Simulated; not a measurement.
**Rb2NbF6 (started from the K2PtCl6 type) (Fm-3m): how robust is the cRPA U?**

Aim: hold the target of a cRPA run on Rb2NbF6 (started from the K2PtCl6 type) (Fm-3m) and move one thing at a time.

Program: an electronic-structure code. Level of theory: constrained RPA on LDA, plane waves, PAW. Results are calculated unless marked as measured.

The structure was built from a prototype and need not be the compound's stable phase.

## 1. The starting structure

It takes space group Fm-3m (No. 225, cubic). The conventional cell has a = 8.379 Å, b = 8.379 Å, c = 8.379 Å, α = 90.00°, β = 90.00°, γ = 90.00°. Nearest to Rb lie 12 F at 2.97 Å. Nearest to Nb lie 6 F at 1.96 Å. F has 1 Nb at 1.96 Å and 4 Rb at 2.97 Å nearest. Farther neighbours and most contacts between anions are not listed.

As a file:

```cif
data_structure
_symmetry_space_group_name_H-M 'Fm-3m'
_symmetry_Int_Tables_number 225
_cell_length_a 8.3793
_cell_length_b 8.3793
_cell_length_c 8.3793
_cell_angle_alpha 90.000
_cell_angle_beta 90.000
_cell_angle_gamma 90.000
_cell_volume 588.34
loop_
_atom_site_label
_atom_site_type_symbol
_atom_site_symmetry_multiplicity
_atom_site_Wyckoff_symbol
_atom_site_fract_x
_atom_site_fract_y
_atom_site_fract_z
_atom_site_occupancy
Rb1 Rb 8 c 0.75000 0.25000 0.75000 1
Nb1 Nb 4 a 0.00000 0.00000 0.00000 1
F1 F 24 e 0.73373 0.50000 0.00000 1
```

The structure was relaxed with LDA. The structure type comes from a generator and need not be one that this composition takes. The structure was generated from a model, not taken from a measurement. The runs that relaxed it are not among those shown. The program's search for lower electronic states was switched off, so nothing shows that the state found is the lowest. The default PAW set here is soft_2. Its files were made with PBE.

## 2. Base: Nb t2g, bands v1 to c2, 4×4×4 mesh, medium accuracy

Constrained RPA screens the interaction with every transition except those inside the target bands, which a later many-body model would treat itself.

File input.yaml:

```yaml
crystal:
  lattice:
    - [4.18966448, 0.0, 4.18966448]
    - [4.18966448, 4.18966448, 0.0]
    - [0.0, 4.18966448, 4.18966448]
  atoms:
    - { symbol: Rb, position: [0.25, 0.25, 0.25] }
    - { symbol: Rb, position: [0.75, 0.75, 0.75] }
    - { symbol: Nb, position: [0.0, 0.0, 0.0] }
    - { symbol: F, position: [0.2337295529, 0.2337295529, 0.7662704471] }
    - { symbol: F, position: [0.7662704471, 0.7662704471, 0.2337295529] }
    - { symbol: F, position: [0.2337295529, 0.7662704471, 0.2337295529] }
    - { symbol: F, position: [0.7662704471, 0.2337295529, 0.7662704471] }
    - { symbol: F, position: [0.7662704471, 0.2337295529, 0.2337295529] }
    - { symbol: F, position: [0.2337295529, 0.7662704471, 0.7662704471] }
kpoints:
  mp_grid: { grid: [8, 8, 8] }
hamiltonian:
  xc: lda
scf:
  occupations: { method: gaussian, width: 0.08 }
  n_extra_bands: 19
  max_iter: 150
  lower_state_search: "off"
output:
  crpa:
    kmesh: [4, 4, 4]
    target_bands: [v1, c2]
    projections: [{ species: Nb, l: d, shell: 4, orbitals: [dxz, dyz, dxy] }]
  local_orbitals:
    kmesh: [8, 8, 8]
    orbitals: [{ species: Nb, l: d, shell: 4, orbitals: [dxz, dyz, dxy] }]
    window: { bands: [v1, c2] }
    seedname: lo
```

Launch:

```console
> dft run input.yaml --threads 8 --pin off --max-ram 14745MiB --backend cpu --events-out ev --progress --plain --runs-dir out
```

Numbers of over 12 decimals in the logs are rounded to 6 here.

Output:

```text
scf.n_extra_bands = 19 over 37 filled bands (N_el = 73.0): the run solves 56 bands
Engine: dft, aarch64-unknown-linux-gnu
Pseudopotentials: kind: paw
Pseudopotential: Rb, paw, valence charge 9, recommended cutoff 420 eV (normal), Rb.paw
Pseudopotential: Nb, paw, valence charge 13, recommended cutoff 420 eV (normal), Nb.paw
Pseudopotential: F, paw, valence charge 7, recommended cutoff 420 eV (normal), F.paw
Functional definition: SPW92
  exchange = slater_x
  correlation = pw_c
Crystal: 9 atoms, lattice volume = 147.085 Å³
Basis set: ecut = 420 eV, 2891 PW (Γ)
Bands: 56, of which v1, the nominal top of the filled ones, is band 37 counted from 1 (36 counted from 0)
Symmetry: 48 space group operations
Space group: Fm-3m (ITA 225), of the structure as read, at distance tolerance 5.3e-5 Å
k-points: 29 of 512
Non-local potential: Rb, projectors of the file, l = 0: 3, l = 1: 2, l = 2: 2
Non-local potential: Nb, projectors of the file, l = 0: 3, l = 1: 2, l = 2: 2, l = 3: 1
Non-local potential: F, projectors of the file, l = 0: 2, l = 1: 2, l = 2: 1
PAW form: soft (Blöchl's): semilocal exchange-correlation on the pseudo side does not see the compensation charge
PAW frozen core: Rb, regenerated for the run's functional, and the local potential with it (the file was generated under x = pbe(κ = 0.804, μ = 0.219515), c = pbe(β = 0.066725))
PAW frozen core: Nb, regenerated for the run's functional, and the local potential with it (the file was generated under x = pbe(κ = 0.804, μ = 0.219515), c = pbe(β = 0.066725))
PAW frozen core: F, regenerated for the run's functional, and the local potential with it (the file was generated under x = pbe(κ = 0.804, μ = 0.219515), c = pbe(β = 0.066725))
PAW one-centre angular grid: Rb, 110 points (default); XC on 64 Gauss nodes
PAW one-centre angular grid: Nb, 590 points (default); XC on 64 Gauss nodes
PAW one-centre angular grid: F, 110 points (default); XC on 64 Gauss nodes
Initial density: superposition of atomic densities (neutral atoms: chi_scale 0, normalization atom), corrected by the library's trained network
Initial wavefunctions: pseudopotential atomic-orbital guess
Functional: x = slater, c = lda
SCF iter   1: F=—  HF=-15556.458114 eV  |F-HF|=—  |Δ(HF+E_count)|=         —  Δρ=1.76e-2  dr2=3.36e-1  ethr=1.77e-3  ⟨swp⟩=6.0  Hψ=7328  notcnv=0  defer=166
preconditioner: auto → LDOS  [metal: Δε(μ)=0.003 eV  Ē_g=13.632 eV  σ=0.080 eV  W_gap=0.02  n_scr=26 (ndim 8)  ℏωp=21.4 eV  f_vac=0.104  D(μ)=19.55/eV (n_scr^D=282)  β→1.0]
SCF iter   2: F=—  HF=-15556.382493 eV  |F-HF|=—  |Δ(HF+E_count)|=   7.56e-2  Δρ=6.59e-3  dr2=5.96e-2  ethr=4.60e-4  ⟨swp⟩=2.0  Hψ=2649  notcnv=0  defer=296
[...]
SCF iter   9: F=-15556.368820 eV  HF=-15556.368820 eV  |F-HF|=1.40e-9  |Δ(HF+E_count)|=   7.74e-8  Δρ=3.31e-6  dr2=1.06e-8  ethr=1.37e-10  ⟨swp⟩=9.5  Hψ=6827  notcnv=0
SCF 1 converged in 9 iterations: F = -15556.368820 eV  dr2 = 1.06e-8
[...]
NSCF: frozen V_eff on 32 k-points
NSCF: frozen V_eff on 8 k-points
[...]
cRPA screening: q 1/64
cRPA screening: q 2/64
cRPA screening: q 10/64 (q-point 3)
cRPA screening: q 14/64 (q-point 6)
cRPA screening: q 20/64 (q-point 7)
cRPA screening: q 44/64 (q-point 8)
cRPA screening: q 56/64 (q-point 11)
cRPA screening: q 59/64 (q-point 28)
SCF converged after 9 iterations
Free energy (F): -15556.368820 eV
Harris-Foulkes:  -15556.368820 eV  (|F-HF|=1.40e-9)
Internal energy: -15556.304226 eV  (E = F + TS)
E sigma→0 (E₀):  -15556.336523 eV
Entropy (-TS):   -0.064594 eV (-7.177 meV/atom)
Fermi energy:    7.798264 eV
--- Per-component energies (eV) ---
  E_band       = -574.150141
  E_kinetic    = 2013.280675
  E_local      = -6263.489953  (includes V_loc(G=0)·N_el)
  E_nonlocal   = 930.756523
  E_hartree    = 2213.748414
  E_xc         = -900.688010
  E_vxc        = -1091.382469  (∫ρ·V_xc dr)
  E_paw        = -9135.886734  (= ΣΔE_a)
  E_vpaw       = -590.825940  (= ΣTr[D̂ρ^β])
  E_aug_tail   = 0.012054  (compensation charges beyond the density's cutoff)
  E_ewald      = -4415.684918
  E_core_change = 1.647723  (= ΣΔE_core)
  E_smearing   = -0.064594  (= −TS)
  E_closure    = 0.000000  (closes the sum)
  Σ components = -15556.368820   (vs F -15556.368820, Δ=0.00e0)
--- Band table (eV; the first three rows and the last of 29) ---
  k-point 0: bands = [... 33 lower, 1.5550, 1.5550, 1.5550, 7.7591, 7.7591, 7.7591, 9.2640, 11.1732, ... 15 higher]
  k-point 1: bands = [... 33 lower, 1.5356, 1.5356, 1.5388, 7.7750, 7.7761, 7.7761, 9.4594, 11.2731, ... 15 higher]
  k-point 2: bands = [... 33 lower, 1.4826, 1.4826, 1.4945, 7.8129, 7.8146, 7.8146, 9.9895, 11.5127, ... 15 higher]
  k-point 28: bands = [... 33 lower, 1.2030, 1.4160, 1.4160, 7.8816, 7.8816, 7.9743, 11.2063, 11.9672, ... 15 higher]
--- cRPA (band scheme, projected local orbitals): target bands 37..39 (1-based), 3 Wannier function(s), 4×4×4 mesh, 78 bands' worth read of 83 solved, ecut_chi 136.0 eV, v(q+G=0) probe_charge, pair densities all_electron ---
  bands read: the sum over 78 bands ends inside a degenerate multiplet in 9 slots, whose members it reads at an even weight; the widest, k=0: bands 77 to 79 (counted from 1) at 2/3 each
  χ-basis size per q: N_G = 524..544
  window electrons = 1.0000, filled by tetrahedron_uncorrected; constrained ε̄⁻¹(q = 0, 0) head = 0.444692; min gauge Gram eig = 0.7360
  Kanamori averages over each shell's own Wannier functions (sites counted from 0, functions from 1):
    Site 2, 4D, 3 of 5 d orbitals (Wannier functions 1, 2, 3; wannier90's mr 2, 3, 5):
      screened: U = 5.5460 eV, U' = 4.8328 eV, J = 0.3379 eV
      screened, to within: U = 2.2e-2 eV, U' = 2.2e-2 eV, J = 7.3e-4 eV
      bare: V = 12.3279 eV, V' = 11.3314 eV, J = 0.4584 eV
  Hermiticity witness max|P − P†| over intra, direct and exchange elements: 8.88e-15 eV (screened), 2.85e-25 eV (bare)
  Reality witness max|Im| over intra, direct and exchange elements: 4.79e-20 eV (screened), 1.33e-19 eV (bare)
```

It took 47 s on 8 threads of Arm Neoverse V2, shared host; peak memory 1.2 GiB; 5.8 min of CPU time.

Numbers from this step:

- U: 5.546 eV
- U prime (inter-orbital): 4.833 eV
- J: 0.3379 eV
- bare V: 12.33 eV
- bare J: 0.4584 eV
- stated bound on U: 0.02146 eV
- U over bare V: 0.4499
- electrons in the window: 1.000
- head of the constrained inverse dielectric matrix: 0.4447
- least eigenvalue of the projection's overlap: 0.7360
- target functions: 3
- bands in the sums: 78
- r.m.s. miss of the model bands: 3.07e-5 eV
- width of the target bands: 0.2154 eV
- weight of the projected orbitals in the window: 0.7527

On the Nb t2g shell, screening brings the on-site interaction from 12.3 eV down to U = 5.55 eV.

## 3. Changed: 2×2×2 mesh

Edit input.yaml of step 2 so:

```diff
@@ -26,9 +26,4 @@
   crpa:
-    kmesh: [4, 4, 4]
+    kmesh: [2, 2, 2]
     target_bands: [v1, c2]
     projections: [{ species: Nb, l: d, shell: 4, orbitals: [dxz, dyz, dxy] }]
-  local_orbitals:
-    kmesh: [8, 8, 8]
-    orbitals: [{ species: Nb, l: d, shell: 4, orbitals: [dxz, dyz, dxy] }]
-    window: { bands: [v1, c2] }
-    seedname: lo
```

Output:

```text
[...]
Crystal: 9 atoms, lattice volume = 147.085 Å³
Basis set: ecut = 420 eV, 2891 PW (Γ)
Bands: 56, of which v1, the nominal top of the filled ones, is band 37 counted from 1 (36 counted from 0)
Symmetry: 48 space group operations
[...]
k-points: 29 of 512
[...]
SCF iter   1: F=—  HF=-15556.458114 eV  |F-HF|=—  |Δ(HF+E_count)|=         —  Δρ=1.76e-2  dr2=3.36e-1  ethr=1.77e-3  ⟨swp⟩=6.0  Hψ=7328  notcnv=0  defer=166
[...]
SCF iter   9: F=-15556.368820 eV  HF=-15556.368820 eV  |F-HF|=1.40e-9  |Δ(HF+E_count)|=   7.74e-8  Δρ=3.31e-6  dr2=1.06e-8  ethr=1.37e-10  ⟨swp⟩=9.5  Hψ=6827  notcnv=0
SCF 1 converged in 9 iterations: F = -15556.368820 eV  dr2 = 1.06e-8
[...]
NSCF: frozen V_eff on 3 k-points
[...]
cRPA screening: q 1/8
cRPA screening: q 2/8
cRPA screening: q 6/8 (q-point 4)
SCF converged after 9 iterations
Free energy (F): -15556.368820 eV
[...]
Internal energy: -15556.304226 eV  (E = F + TS)
E sigma→0 (E₀):  -15556.336523 eV
Entropy (-TS):   -0.064594 eV (-7.177 meV/atom)
Fermi energy:    7.798264 eV
[...]
--- Band table (eV; the first three rows and the last of 29) ---
  k-point 0: bands = [... 33 lower, 1.5550, 1.5550, 1.5550, 7.7591, 7.7591, 7.7591, 9.2640, 11.1732, ... 15 higher]
  k-point 1: bands = [... 33 lower, 1.5356, 1.5356, 1.5388, 7.7750, 7.7761, 7.7761, 9.4594, 11.2731, ... 15 higher]
  k-point 2: bands = [... 33 lower, 1.4826, 1.4826, 1.4945, 7.8129, 7.8146, 7.8146, 9.9895, 11.5127, ... 15 higher]
  k-point 28: bands = [... 33 lower, 1.2030, 1.4160, 1.4160, 7.8816, 7.8816, 7.9743, 11.2063, 11.9672, ... 15 higher]
[...]
χ-basis size per q: N_G = 524..544
[...]
Site 2, 4D, 3 of 5 d orbitals (Wannier functions 1, 2, 3; wannier90's mr 2, 3, 5):
      screened: U = 5.5680 eV, U' = 4.8551 eV, J = 0.3377 eV
      screened, to within: U = 2.1e-2 eV, U' = 2.1e-2 eV, J = 7.0e-4 eV
      bare: V = 12.4043 eV, V' = 11.4089 eV, J = 0.4582 eV
[...]
```

Wall time 7.9 s (8 threads); peak memory 0.98 GiB.

Numbers from this step:

```
U                                                 : 5.568 eV
U prime (inter-orbital)                           : 4.855 eV
J                                                 : 0.3377 eV
bare V                                            : 12.40 eV
bare J                                            : 0.4582 eV
stated bound on U                                 : 0.02047 eV
U over bare V                                     : 0.4489
electrons in the window                           : 1.000
head of the constrained inverse dielectric matrix : 0.4412
least eigenvalue of the projection's overlap      : 0.7360
target functions                                  : 3
bands in the sums                                 : 78
width of the target bands                         : 0.2154 eV
weight of the projected orbitals in the window    : 0.7527
```

On the Nb t2g shell, screening brings the on-site interaction from 12.4 eV down to U = 5.57 eV.

## 4. Changed: sums over states on smooth products

Edit input.yaml of step 3 so:

```diff
@@ -26,4 +26,8 @@
   crpa:
-    kmesh: [2, 2, 2]
+    kmesh: [4, 4, 4]
     target_bands: [v1, c2]
     projections: [{ species: Nb, l: d, shell: 4, orbitals: [dxz, dyz, dxy] }]
+    accuracy: sum_over_states
+    pair_densities: pseudo
+    n_empty_bands: 74
+    ecut_chi: 136
```

Output:

```text
[...]
Crystal: 9 atoms, lattice volume = 147.085 Å³
Basis set: ecut = 420 eV, 2891 PW (Γ)
Bands: 56, of which v1, the nominal top of the filled ones, is band 37 counted from 1 (36 counted from 0)
Symmetry: 48 space group operations
[...]
k-points: 29 of 512
[...]
χ-basis size per q: N_G = 524..544
[...]
U and J over all bands: no bound (output.crpa.accuracy: sum_over_states); those below are of the sums over the bands read on the sphere of ecut_chi alone
[...]
Site 2, 4D, 3 of 5 d orbitals (Wannier functions 1, 2, 3; wannier90's mr 2, 3, 5):
      screened: U = 5.7311 eV, U' = 4.9147 eV, J = 0.3858 eV
      bare: V = 12.3279 eV, V' = 11.3314 eV, J = 0.4584 eV
[...]
[key lines of the parts left out:]
SCF converged after 9 iterations
Free energy (F): -15556.368820 eV
Fermi energy:    7.798264 eV
```

It took 12 s on 8 threads; peak memory 0.97 GiB; 91 s of CPU time.

This variant gives U = 5.73 eV against 5.55 eV. It is a finite sum over empty states with no bound on its error and stays out of the table below.

## 5. Changed: accuracy low

Edit input.yaml of step 4 so:

```diff
@@ -29,5 +29,2 @@
     projections: [{ species: Nb, l: d, shell: 4, orbitals: [dxz, dyz, dxy] }]
-    accuracy: sum_over_states
-    pair_densities: pseudo
-    n_empty_bands: 74
-    ecut_chi: 136
+    accuracy: low
```

Output:

```text
[...]
Crystal: 9 atoms, lattice volume = 147.085 Å³
Basis set: ecut = 420 eV, 2891 PW (Γ)
Bands: 56, of which v1, the nominal top of the filled ones, is band 37 counted from 1 (36 counted from 0)
Symmetry: 48 space group operations
[...]
k-points: 29 of 512
[...]
k-point 28: bands = [... 33 lower, 1.2030, 1.4160, 1.4160, 7.8816, 7.8816, 7.9743, 11.2063, 11.9672, ... 15 higher]
[...]
χ-basis size per q: N_G = 524..544
[...]
Site 2, 4D, 3 of 5 d orbitals (Wannier functions 1, 2, 3; wannier90's mr 2, 3, 5):
      screened: U = 5.5039 eV, U' = 4.7955 eV, J = 0.3363 eV
      screened, to within: U = 1.6e-1 eV, U' = 1.6e-1 eV, J = 7.6e-3 eV
      bare: V = 12.3279 eV, V' = 11.3314 eV, J = 0.4584 eV
[...]
[key lines of the parts left out:]
SCF converged after 9 iterations
Free energy (F): -15556.368820 eV
Fermi energy:    7.798264 eV
```

Wall time 25 s (8 threads); peak memory 1.1 GiB.

Numbers from this step:

```yaml
u: 5.504 eV
u_prime_inter_orbital: 4.795 eV
j: 0.3363 eV
bare_v: 12.33 eV
bare_j: 0.4584 eV
stated_bound_on_u: 0.1571 eV
u_over_bare_v: 0.4465
electrons_in_the_window: 1.000
head_of_the_constrained_inverse_dielectric_matrix: 0.4434
least_eigenvalue_of_the_projection_s_overlap: 0.7360
target_functions: 3
bands_in_the_sums: 78
width_of_the_target_bands: 0.2154 eV
weight_of_the_projected_orbitals_in_the_window: 0.7527
```

On the Nb t2g shell, screening brings the on-site interaction from 12.3 eV down to U = 5.50 eV.

## 6. Changed: a hybrid parent, which the program doesn't serve

This step: constrained RPA on HSE06, plane waves, PAW.

Edit input.yaml of step 5 so:

```diff
@@ -18,3 +18,3 @@
 hamiltonian:
-  xc: lda
+  xc: hse06
 scf:
@@ -29,2 +29 @@
     projections: [{ species: Nb, l: d, shell: 4, orbitals: [dxz, dyz, dxy] }]
-    accuracy: low
```

Output:

```text
Error: output.crpa with hamiltonian.xc: <hybrid> — the cRPA pass is not lent the exchange term, and with exact exchange the velocity is complete only between two filled bands or a filled and an empty one, where its q→0 head needs it between a partly filled band and a filled or an empty one too; use an LDA or GGA functional, or a τ-reading meta-GGA without exact exchange such as r2scan
```

It took 0.03 s on 8 threads; peak memory 0.029 GiB.

The input was rejected at the start.

The program's message: “Error: output.crpa with hamiltonian.xc: <hybrid> — the cRPA pass is not lent the exchange term, and with exact exchange the velocity is complete only between two filled bands or a filled and an empty …”

The fault put into this input: a hybrid parent, which the program doesn't serve.

(Part 1 of 2 ends here.)

[Paths, hosts, dates, memory and timing lines, banners, echoed tables and standing remarks are left out of the program output.]

[Logs are printed without paths, hosts, clocks, repeated set-up lines and the standing remarks that a program may print on its own settings, such as how far it seeks lower states.]

[Runs of the session that timed out or met a known fault of the program may be left out.]

[Hosts, paths, dates, database ids (printed as entryN), source tags and the programs' standing remarks are cut or masked in the printed files.]
